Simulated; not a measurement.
# 2H-TiI2 monolayer in a perpendicular field, part 2 of 2

What dipole does a perpendicular field induce in the 2H-TiI2 monolayer, and does the gap follow? A positive field points along +c.

Plane-wave DFT, PBE-D4, built-in PAW (the session's first sound run).

So far, gap along the path (eV): step 3 (single point, field 0) 0.681; step 4 (field 0.1 V/Å) 0.681; step 5 (field -0.1 V/Å) 0.681; step 6 (field 0.5 V/Å) 0.674; step 7 (field -0.3 V/Å) 0.678.

### Step 9. With spin-orbit coupling

This step: plane-wave DFT, PBE, fully relativistic PAW with spin-orbit coupling.

Heavy atoms split their bands by spin-orbit coupling, so this run uses fully relativistic files and two-component states.

input.yaml

```yaml
crystal:
  lattice:
    - [3.7149945116, 0.0, 0.0]
    - [-1.8574972558, 3.217279622, 0.0]
    - [0.0, 0.0, 21.6098727915]
  atoms:
    - { symbol: I, position: [0.3333333333, 0.6666666667, 0.4164763063] }
    - { symbol: Ti, position: [0.0, 0.0, 0.5] }
    - { symbol: I, position: [0.3333333333, 0.6666666667, 0.5835236937] }
kpoints:
  mp_grid: { grid: [12, 12, 1] }
  band_path: { path: [[0, 0, 0], [0.12, 0, 0]], npoints: 24 }
hamiltonian:
  xc: pbe
  pseudopotentials: { kind: paw_fr }
magnetization:
  noncollinear: true
  spin_orbit: true
scf:
  occupations: { method: fermi_dirac, width: 0.02585 }
  convergence: { dr2_threshold: 1.0e-09 }
efield:
  axis: 3
  dipole_correction: true
  ramp_position: 0.97
  ramp_width: 0.06
  amplitude: 0
output:
  write_potential: true
  write_density: true
  volumetric_format: npy
```

Launch:

```
dft run input.yaml --threads 2 --pin off --max-ram 3072MiB --backend cpu --events-out ev --progress --plain --runs-dir out
```

The job ended after 1.7 min (2 threads of Arm Neoverse V1, shared host; peak memory 1.3 GiB; 3.4 min of CPU time).

This step gave:

```yaml
dipole_along_the_normal: -1.41e-6 e·Å
gap_along_the_path: 1.103 eV
smallest_direct_gap_along_the_path: 1.129 eV
gap_the_smaller_of_path_and_mesh: 0.6227 eV
```

Electronic bands along the path, in eV, zero at the Fermi level of the run, which the smearing sets inside the gap:

| point | band 43 | band 44 | band 45 | band 46 | band 47 | band 48 | band 49 | band 50 |
| --- | --- | --- | --- | --- | --- | --- | --- | --- |
| Γ | -2.16 | -2.16 | -0.61 | -0.61 | 0.57 | 0.57 | 0.63 | 0.63 |
| halfway | -2.27 | -2.27 | -0.61 | -0.61 | 0.57 | 0.57 | 0.60 | 0.60 |
| end | -2.54 | -2.54 | -0.64 | -0.64 | 0.49 | 0.49 | 0.58 | 0.58 |

The gap is 0.62 eV. The band edges sampled here don't span that gap, so no ionisation energy or affinity is read off.

### Step 10. Spin splitting near the zone centre, field 0

This step: plane-wave DFT, PBE, fully relativistic PAW with spin-orbit coupling; spin splitting near the zone centre.

Levels that meet at the zone centre are followed outwards; a split that grows in proportion to k gives the Rashba parameter as ΔE/2k.

Numbers from this step:

```
largest split over 2k that stays linear in k : 0 eV Å
```

Groups of levels that meet at the zone centre and whose split, tested at two k, grows in proportion to k or stays under 1 meV; groups that fail this test are left out. Spin splitting, by row:

| level at the first point (eV from the Fermi level) | states | split at k = 0.029 1/A (eV) | split over 2k (eV Å) |
| --- | --- | --- | --- |
| -2.157 | 2 | 0 | 0 |
| -0.6104 | 2 | 0 | 0 |
| 0.5669 | 2 | 0 | 0 |
| 0.6259 | 2 | 0 | 0 |
| 0.7858 | 2 | 0 | 0 |
| 0.8823 | 2 | 0 | 0 |
| 2.234 | 2 | 0 | 0 |

### Step 11. With spin-orbit coupling, field -0.2 V/Å

This step: plane-wave DFT, PBE, fully relativistic PAW with spin-orbit coupling.

The same in a field along the normal.

input.yaml: that of step 9 with these lines changed.

```diff
@@ -26,3 +26,3 @@
   ramp_width: 0.06
-  amplitude: 0
+  amplitude: -0.2
 output:
```

It took 1.7 min on 2 threads; peak memory 1.3 GiB; 3.4 min of CPU time.

This step gave:

- dipole along the normal: -0.07848 e·Å
- gap along the path: 1.100 eV
- smallest direct gap along the path: 1.125 eV
- gap, the smaller of path and mesh: 0.6219 eV

The dipole is -0.0785 e·Å, and the gap 0.622 eV.

### Step 12. Spin splitting near the zone centre, field -0.2 V/Å

This step: plane-wave DFT, PBE, fully relativistic PAW with spin-orbit coupling; spin splitting near the zone centre.

This step gave:

```
largest split over 2k that stays linear in k : 0.1058 eV Å
```

### Step 13. A changed input

This step: plane-wave DFT, PBE-D4, built-in PAW.

An input spoilt on purpose, to show how the run answers: it repeats the earlier run at 0.1 V/Å with efield.ramp_position from 0.97 to 0.475, and scf.max_iter set to 60.

input.yaml, the sections that differ from step 11:

```yaml
kpoints:
  mp_grid: { grid: [12, 12, 1] }
  band_path:
    path: [[0, 0, 0], [0.5, 0, 0], [0.33333333, 0.33333333, 0], [0, 0, 0]]
    npoints: 16
hamiltonian:
  xc: pbe
  dispersion: d4
scf:
  occupations: { method: fermi_dirac, width: 0.02585 }
  convergence: { dr2_threshold: 1.0e-10 }
  max_iter: 60
efield:
  axis: 3
  dipole_correction: true
  ramp_position: 0.475
  ramp_width: 0.06
  amplitude: 0.1
# crystal, output: as in step 11
# magnetization: removed
```

Elapsed: 0.33 s, on 2 threads; peak memory 0.3 GiB.

The program refused the input before any cycle.

The program's message: “Error: efield: ion 1 (Ti) at fractional coordinate 0.5000 along the field axis lies inside the sawtooth ramp with 2 of the planes that the density is read on at each end, [0.4617, 0.5483] — the ramp m …”

The fault put into the input: the ramp among the atoms.

### Step 14. The same run with other settings

Another changed input: it repeats the earlier run at 0.1 V/Å with efield.dipole_correction from true to false.

input.yaml: that of step 13 with these lines changed.

```diff
@@ -20,7 +20,6 @@
   convergence: { dr2_threshold: 1.0e-10 }
-  max_iter: 60
 efield:
   axis: 3
-  dipole_correction: true
-  ramp_position: 0.475
+  dipole_correction: false
+  ramp_position: 0.97
   ramp_width: 0.06
```

The job ended after 16 s (2 threads; peak memory 0.5 GiB).

| quantity | this run | earlier run | difference |
| --- | --- | --- | --- |
| dipole along the normal (e·Å) | 0.05396 | 0.03915 | 0.015 |
| gap along the path (eV) | 0.6805 | 0.6808 | -2.5e-4 |
| smallest direct gap along the path (eV) | 0.7387 | 0.7387 | 1.4e-5 |

With the dipole correction off, the periodic images add a field of their own to the typed one.

What moves beyond 0.01 in its unit (for the dipole 0.5 % and 5e-5 e·Å): dipole along the normal (+0.0148 e·Å).

These numbers are not those of the isolated slab.

### Step 15. What came out

```json
{
 "gap without field": "0.681 eV",
 "ionisation energy, upper face": "3.62 eV",
 "electron affinity, upper face": "2.94 eV",
 "equivalent conductor thickness, atoms held": "5.93 Å",
 "largest split over 2k that stays linear in k at 0 V/Å": "0 eV Å",
 "largest split over 2k that stays linear in k at -0.2 V/Å": "0.106 eV Å"
}
```

The induced dipole equals that of a perfect conductor 5.93 Å thick, while the outer atoms lie 3.61 Å apart; an out-of-plane ε follows only once a thickness t is chosen, by 1 − 1/ε = 5.93 Å / t. The gap stays within 0.01 eV of 0.68 eV over the fields run, up to 0.5 V/Å in size. Semilocal functionals give gaps that are too small, and excitons are not included. The field series itself is without spin-orbit coupling.

[Logs are printed without paths, hosts, clocks, repeated set-up lines and the standing remarks that a program may print on its own settings, such as how far it seeks lower states.]

[Hosts, paths, dates, database ids (printed as entryN), source tags and the programs' standing remarks are cut or masked in the printed files.]

[Maps of the electrostatic potential energy from the program leave out the sawtooth potential of an applied field or a dipole correction, so their vacuum need not be flat; planar profiles and work functions include it.]
